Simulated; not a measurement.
# KMgCO3F (built on the sites of a database entry of KCdCO3F): from the cell to its phonons, part 2 of 2

Aim: the phonons of KMgCO3F (built on the sites of a database entry of KCdCO3F) at a cell relaxed beforehand at this level. After the zone centre comes a 1×1×2 q mesh on a 6×6×8 k mesh.

DFT PBEsol, scalar-relativistic, plane waves, norm-conserving pseudopotentials.

So far. Step 2 (Zone-centre response): Before it was imposed, the acoustic sum rule was missed by 0.011 eV/Å² and the charge sum rule by 7.3e-5 e. Small misses are needed for a sound result but don't prove that mesh and cutoff are converged. The lowest optical mode is imaginary, 268.0i cm⁻¹, so the energy falls along it.

The structure was built from a prototype and need not be the compound's stable phase.

### 3. The dispersion

The mesh has a single point along some directions, so zone-edge points there are not solved. Linear response on a 1×1×2 q mesh gives force constants as far as a supercell of that size would, and the tensors from the zone-centre run are typed in so that the long-range dipole term is interpolated apart.

The input, input.yaml:

```yaml
crystal:
  lattice:
    - [4.9848381654, 2.8145e-06, 0.0]
    - [-2.4924215201, 4.3169950777, 0.0]
    - [0.0, 0.0, 4.0263984133]
  atoms:
    - { symbol: K, position: [0.0, 0.0, 0.0] }
    - { symbol: Mg, position: [0.6666666667, 0.3333333333, 0.5] }
    - { symbol: C, position: [0.3333333333, 0.6666666667, 0.5] }
    - { symbol: O, position: [0.1848804023, 0.3697608046, 0.5] }
    - { symbol: O, position: [0.1848804023, 0.8151195977, 0.5] }
    - { symbol: O, position: [0.6302391954, 0.8151195977, 0.5] }
    - { symbol: F, position: [0.6666666667, 0.3333333333, 0.0] }
kpoints:
  mp_grid: { grid: [6, 6, 8] }
hamiltonian:
  xc: pbesol
  pseudopotentials: { kind: nc }
scf:
  occupations: { method: fixed }
output:
  eigenvalues: true
phonons:
  method: dfpt
  qmesh: [1, 1, 2]
  temperatures: { t_max: 1000, t_step: 50 }
  qpath:
    path:
      - [[0.0, 0.0, 0.0], [0.5, 0.0, 0.0], [0.33333333, 0.33333333, 0.0], [0.0, 0.0, 0.0], [0.0, 0.0, 0.5], [0.5, 0.0, 0.5], [0.33333333, 0.33333333, 0.5], [0.0, 0.0, 0.5]]
      - [[0.5, 0.0, 0.5], [0.5, 0.0, 0.0]]
      - [[0.33333333, 0.33333333, 0.5], [0.33333333, 0.33333333, 0.0]]
    npoints: 10
  non_analytic_term:
    high_frequency_dielectric_tensor: [[2.6303, 0.0, 0.0], [0.0, 2.6303, 0.0], [0.0, 0.0, 2.1857]]
    born_effective_charges:
      - { species: K, tensor: [[1.1319, 0.0, 0.0], [0.0, 1.1319, 0.0], [0.0, 0.0, 1.3659]] }
      - { species: Mg, tensor: [[2.3457, 0.0, 0.0], [0.0, 2.3457, 0.0], [0.0, 0.0, 2.0195]] }
      - { species: C, tensor: [[2.8826, 0.0, 0.0], [0.0, 2.8826, 0.0], [0.0, 0.0, 0.2082]] }
      - { species: O, tensor: [[-1.3031, 0.0, 0.0], [0.0, -2.2758, 0.0], [0.0, 0.0, -0.7358]] }
      - { species: O, tensor: [[-2.0326, 0.4212, 0.0], [0.4212, -1.5463, 0.0], [0.0, 0.0, -0.7358]] }
      - { species: O, tensor: [[-2.0326, -0.4212, 0.0], [-0.4212, -1.5463, 0.0], [0.0, 0.0, -0.7358]] }
      - { species: F, tensor: [[-0.9918, 0.0, 0.0], [0.0, -0.9918, 0.0], [0.0, 0.0, -1.3863]] }
    source: "zone-centre run at this cell"
```

On the command line:

```
dft run input.yaml --threads 8 --pin off --max-ram 14336MiB --backend cpu --events-out ev --progress --plain --runs-dir out
```

Numbers of over 12 decimals in the logs are rounded to 6 here.

The log of the run:

```text
Warning: phonons: the dynamical matrix that this run interpolates holds no multipole term above the dipole-dipole one, and a site of this crystal is no centre of inversion, so its interpolated transverse optical and acoustic branches and sound speeds can stay off near Gamma, and the density of states and the thermodynamics with them. What a run solves at a wave vector of phonons.qpoints, Gamma apart, where the deck admits one, is free of this, and under fd what a larger phonons.supercell samples
[...]
Crystal: 7 atoms, lattice volume = 86.646 Å³
Basis set: ecut = 1142.878222 eV, 7601 PW (Γ), exchange–correlation on 120×120×90 points (8 copies of the dense FFT grid, shifted against one another)
Bands: 31, of which v1, the nominal top of the filled ones, is band 24 counted from 1 (23 counted from 0)
Symmetry: 12 space group operations
k-points: 35 of 288 (time reversal used)
[...]
SCF iter   1: F=—  HF=-4618.918366 eV  |F-HF|=—  |Δ(HF+E_count)|=         —  Δρ=1.39e-1  dr2=1.48e1  ethr=3.10e-3  ⟨swp⟩=7.3  Hψ=5481  notcnv=0  defer=166
[...]
SCF iter  13: F=-4613.912509 eV  HF=-4613.912509 eV  |F-HF|=1.82e-12  |Δ(HF+E_count)|=  9.09e-12  Δρ=7.70e-8  dr2=2.66e-12  ethr=1.00e-12  ⟨swp⟩=20.5  Hψ=10268  notcnv=0
SCF 1 converged in 13 iterations: F = -4613.912509 eV  dr2 = 2.66e-12
NSCF: frozen V_eff on 35 k-points
[...]
DFPT response loops at q = (0, 0, 0) (fractional): preconditioner auto → none (the input reference at scf.mixing.eps_inf says where Resta's filter doesn't serve); β = 0.50; Broyden in place of MSR1
[...]
SCF converged after 13 iterations
Free energy (F): -4613.912509 eV
[...]
Internal energy: -4613.912509 eV  (E = F + TS)
E sigma→0 (E₀):  -4613.912509 eV
Fermi energy:    4.597735 eV
[...]
--- Band table (eV; the first three rows and the last of 35) ---
  k-point 0: bands = [... 20 lower, 2.7688, 2.9496, 2.9496, 4.5860, 8.2652, 10.6482, 11.9274, 13.9435, ... 3 higher]
  k-point 1: bands = [... 20 lower, 2.7402, 2.9743, 2.9743, 4.5877, 8.5089, 10.5408, 12.0925, 13.9345, ... 3 higher]
  k-point 2: bands = [... 20 lower, 2.6714, 3.0288, 3.0288, 4.5919, 9.1613, 10.3091, 12.3569, 13.9229, ... 3 higher]
  k-point 34: bands = [... 20 lower, 2.4441, 2.8070, 3.0706, 3.6399, 10.6324, 12.3589, 12.8122, 13.1206, ... 3 higher]
--- Phonons (Γ-DFPT): 11 representative perturbations + reference (Σ response iterations 33) ---
  ASR residual: 1.116e-2 → 0.000e0 eV/Å²; symmetrization residual: 4.199e-6 eV/Å²
  ASR residual per site (eV/Å²): 2.16e-5 1.12e-2 2.97e-5 4.28e-5 4.05e-5 4.05e-5 3.35e-4
[...]
--- Phonons (arbitrary-q DFPT): 2 irreducible q on the 1×1×2 mesh ---
  q = [0.0000, 0.0000, 0.0000] (star 1, of the zone-centre solve; hermiticity 1.14e-7, symmetrization 1.20e-8): -268.00 -124.02 -124.02 -0.00 -0.00 0.00 168.45 168.45 214.10 214.10 218.22 219.35 219.35 283.64 409.84 692.61 692.61 828.33 1115.15 1499.68 1499.68
  q = [0.0000, 0.0000, -0.5000] (star 1, 11 solved perturbations in 805 linear systems a pass and spin channel, the states on 100 of 288 k-point pairs; hermiticity 6.95e-8, symmetrization 6.84e-9, the responses' own estimated error 5.1e-5 eV/Å²): -268.17 -123.91 -123.91 102.46 102.46 136.44 136.44 186.83 186.83 220.48 240.85 247.43 247.43 386.42 406.64 691.34 691.34 839.75 1115.09 1494.29 1494.29
  sum rule: each row above includes the acoustic sum rule's correction from the zone centre's row sums; it moved no ω² by more than (11.17 cm⁻¹)²
  mesh force constants: q→R imaginary residual 0.00e0; ASR residual 1.116e-2 → 0.000e0 eV/Å²; symmetrization residual 6.395e-14 eV/Å²
  interpolated dispersion: 94 rows × 21 modes
  density of states and harmonic sums: on the 14×14×16 q-mesh, interpolated from the force constants of a 1×1×2 supercell (with the dipole–dipole term of supplied tensors)
  largest difference from the sums on the solved wave vectors: F 4.22e-1 eV, S 6.34e-4 and C_V 2.08e-4 eV/K
  zero-point energy: 0.557453 eV/cell   skipped modes (ω ≤ 0): 458, of them read as no rigid motion or as one in doubt: 455 (2.069e0 modes/cell left out, lowest -268.17 cm⁻¹)   left out of the sums: 9.86e-2 of the cell's modes: C_V's classical limit lies that fraction below 3 k_B per atom; for a crystal, a wire or a layer, F and S can be off by more, and a phonons.interpolated_qmesh denser along its periods is the remedy for the sampling
```

Run time: 3.3 min. Hardware: 8 threads of Arm Neoverse V2, shared host; peak memory 2.9 GiB; 26 min of CPU time.

This step gave:

```yaml
sum_rule_residual_before_enforcement: 0.01116 eV/Å²
lowest_mode_on_the_q_mesh_acoustic_modes_at_gamma_apart: -268.2 cm⁻¹
highest_frequency_at_a_solved_wavevector_no_lo_to_term_at_gamma: 1500 cm⁻¹
```

Frequencies (cm⁻¹) solved at each irreducible wavevector; negative means imaginary. Frequencies by wavevector, by row:

```tsv
q in reciprocal lattice units	star	mode 1	mode 2	mode 3	mode 4	mode 19	mode 20	mode 21
0 0 0	1	-268	-124	-124	0	1115	1500	1500
0 0 -0.5	1	-268.2	-123.9	-123.9	102.5	1115	1494	1494
```

Symmetry leaves 2 wavevectors to solve. The lowest mode among them, the acoustic zeros apart, lies at q = (0, 0, -0.5) and is imaginary, 268.2i cm⁻¹, so the energy falls along it.

### 4. Isotope substitution, element C, natural mass 12.011 amu

An isotope changes the mass and not the force constants, so no new electronic calculation is needed; the shifts show which modes move this element.

The same force constants with the mass of C changed from 12.011 to 13.003 u (phonopy, no LO-TO term). Both lists are sorted by frequency; levels can cross, so a row need not hold one and the same mode. Modes under 3 cm⁻¹ are left out. Isotope shifts, by row:

```tsv
q	rank	natural mass (cm⁻¹)	changed mass (cm⁻¹)
0 0 0	1	-268	-268
0 0 0	2	-124	-123.8
0 0 0	3	-124	-123.8
0 0 0	7	168.4	168.4
0 0 0	8	168.4	168.4
0 0 0	9	214.1	214.1
0 0 0	10	214.1	214.1
0 0 0	11	218.2	218.1
0 0 0	12	219.3	218.9
0 0 0	13	219.3	218.9
0 0 0	14	283.6	282.2
0 0 0	15	409.8	409.8
0 0 0	16	692.6	689.8
0 0 0	17	692.6	689.8
0 0 0	18	828.3	803.6
0 0 0	19	1115	1115
0 0 0	20	1500	1458
0 0 0	21	1500	1458
0 0 -0.5	1	-268.2	-268.2
0 0 -0.5	2	-123.9	-123.7
0 0 -0.5	3	-123.9	-123.7
0 0 -0.5	4	102.5	102.5
0 0 -0.5	5	102.5	102.5
0 0 -0.5	6	136.4	135.7
0 0 -0.5	7	136.4	135.7
0 0 -0.5	8	186.8	186.8
0 0 -0.5	9	186.8	186.8
0 0 -0.5	10	220.5	218.7
0 0 -0.5	11	240.8	240.8
0 0 -0.5	12	247.4	247.4
0 0 -0.5	13	247.4	247.4
0 0 -0.5	14	386.4	386.4
0 0 -0.5	15	406.6	405.8
0 0 -0.5	16	691.3	688.5
0 0 -0.5	17	691.3	688.5
0 0 -0.5	18	839.8	815.2
0 0 -0.5	19	1115	1115
0 0 -0.5	20	1494	1453
0 0 -0.5	21	1494	1453
```

A mode of this element alone would shift by -3.89 %. The highest zone-centre frequency without the field goes from 1499.7 to 1457.9 cm⁻¹ (-2.8 %).

### 5. Another isotope, element K, natural mass 39.0983 amu

The same for K, from 39.10 to 40.96 u.

The same force constants with the mass of K changed from 39.098 to 40.962 u (phonopy, no LO-TO term). Both lists are sorted by frequency; levels can cross, so a row need not hold one and the same mode. Modes under 3 cm⁻¹ are left out. Isotope shifts, by row:

```tsv
q	rank	natural mass (cm⁻¹)	changed mass (cm⁻¹)
0 0 0	1	-268	-268
0 0 0	2	-124	-124
0 0 0	3	-124	-124
0 0 0	7	168.4	166.2
0 0 0	8	168.4	166.2
0 0 0	9	214.1	214.1
0 0 0	10	214.1	214.1
0 0 0	11	218.2	216.7
0 0 0	12	219.3	218.6
0 0 0	13	219.3	218.6
0 0 0	14	283.6	280.9
0 0 0	15	409.8	409.8
0 0 0	16	692.6	692.6
0 0 0	17	692.6	692.6
0 0 0	18	828.3	828.3
0 0 0	19	1115	1115
0 0 0	20	1500	1500
0 0 0	21	1500	1500
0 0 -0.5	1	-268.2	-268.2
0 0 -0.5	2	-123.9	-123.9
0 0 -0.5	3	-123.9	-123.9
0 0 -0.5	4	102.5	100.7
0 0 -0.5	5	102.5	100.7
0 0 -0.5	6	136.4	136.4
0 0 -0.5	7	136.4	136.4
0 0 -0.5	8	186.8	186.7
0 0 -0.5	9	186.8	186.7
0 0 -0.5	10	220.5	220.5
0 0 -0.5	11	240.8	235.6
0 0 -0.5	12	247.4	246.1
0 0 -0.5	13	247.4	246.1
0 0 -0.5	14	386.4	385.9
0 0 -0.5	15	406.6	406.6
0 0 -0.5	16	691.3	691.3
0 0 -0.5	17	691.3	691.3
0 0 -0.5	18	839.8	839.8
0 0 -0.5	19	1115	1115
0 0 -0.5	20	1494	1494
0 0 -0.5	21	1494	1494
```

A mode of this element alone would shift by -2.30 %. The highest zone-centre frequency without the field goes from 1499.7 to 1499.7 cm⁻¹ (-0.0 %).

### 6. Another isotope, element Mg, natural mass 24.305 amu

The same for Mg, from 24.30 to 25.98 u.

A mode of this element alone would shift by -3.28 %. The highest zone-centre frequency without the field goes from 1499.7 to 1499.7 cm⁻¹ (-0.0 %).

### 7. Isotope substitution, element O, natural mass 15.999 amu

The same for O, from 16.00 to 18.00 u.

The same force constants with the mass of O changed from 15.999 to 17.999 u (phonopy, no LO-TO term). Both lists are sorted by frequency; levels can cross, so a row need not hold one and the same mode. Modes under 3 cm⁻¹ are left out. Isotope shifts, by row:

```tsv
q	rank	natural mass (cm⁻¹)	changed mass (cm⁻¹)
0 0 0	1	-268	-252.7
0 0 0	2	-124	-122
0 0 0	3	-124	-122
0 0 0	7	168.4	168
0 0 0	8	168.4	168
0 0 0	9	214.1	201.8
0 0 0	10	214.1	201.8
0 0 0	11	218.2	217.1
0 0 0	12	219.3	217.1
0 0 0	13	219.3	217.6
0 0 0	14	283.6	277.3
0 0 0	15	409.8	409.8
0 0 0	16	692.6	657
0 0 0	17	692.6	657
0 0 0	18	828.3	817.9
0 0 0	19	1115	1051
0 0 0	20	1500	1476
0 0 0	21	1500	1476
0 0 -0.5	1	-268.2	-252.8
0 0 -0.5	2	-123.9	-121.7
0 0 -0.5	3	-123.9	-121.7
0 0 -0.5	4	102.5	100.8
0 0 -0.5	5	102.5	100.8
0 0 -0.5	6	136.4	132.2
0 0 -0.5	7	136.4	132.2
0 0 -0.5	8	186.8	186.8
0 0 -0.5	9	186.8	186.8
0 0 -0.5	10	220.5	211.6
0 0 -0.5	11	240.8	237
0 0 -0.5	12	247.4	237
0 0 -0.5	13	247.4	240.8
0 0 -0.5	14	386.4	386.4
0 0 -0.5	15	406.6	404.9
0 0 -0.5	16	691.3	655.8
0 0 -0.5	17	691.3	655.8
0 0 -0.5	18	839.8	828.5
0 0 -0.5	19	1115	1051
0 0 -0.5	20	1494	1471
0 0 -0.5	21	1494	1471
```

A mode of this element alone would shift by -5.72 %. The highest zone-centre frequency without the field goes from 1499.7 to 1476.5 cm⁻¹ (-1.5 %).

### 8. Results

| Quantity | Value |
| --- | --- |
| space group (within 0.01 Å) | P-6m2 |
| volume per atom | 12.4 Å³ |
| gap on the k-mesh | 3.67 eV |
| highest optical mode at the zone centre (no LO-TO term) | 1500 cm⁻¹ |
| top of the zone-centre spectrum with the field | 1586 cm⁻¹ |
| lowest optical zone-centre mode | -268 cm⁻¹ |
| mean high-frequency dielectric constant | 2.48 |
| largest Born charge (third of the trace) | 2.24 e |
| lowest mode on the q mesh (acoustic modes at Γ apart) | -268 cm⁻¹ |
| imaginary modes on the 1×1×2 q mesh | yes |

**Reading.** Modes are clearly imaginary (beyond 10i cm⁻¹) at 2 of the 2 irreducible wavevectors, most at q = (0, 0, -0.5) (268.2i cm⁻¹), so this structure is not a minimum of the energy. Without the field, the optical modes at Γ span -268 to 1500 cm⁻¹ (negative means imaginary). The highest mode in this list at Γ, 1499.7 cm⁻¹, is mostly motion of C (72 % of the kinetic energy). With the macroscopic field of the longitudinal modes the top of the zone-centre spectrum lies at 1586 cm⁻¹, against 1500 cm⁻¹ without it. Among the real modes, the strongest infrared line is at 1500 cm⁻¹. The q mesh is too sparse to interpolate, so only the solved wavevectors are given. The program warns that the interpolation holds no quadrupole term, so branches close to Γ can be off in this crystal. The starting cell was built on a prototype and not taken from a measurement, so the phase need not exist. These are harmonic frequencies at zero temperature: anharmonic shifts, linewidths and thermal expansion are left out.

[Logs are printed without paths, hosts, clocks, repeated set-up lines and the standing remarks that a program may print on its own settings, such as how far it seeks lower states.]

[Hosts, paths, dates, database ids (printed as entryN), source tags and the programs' standing remarks are cut or masked in the printed files.]
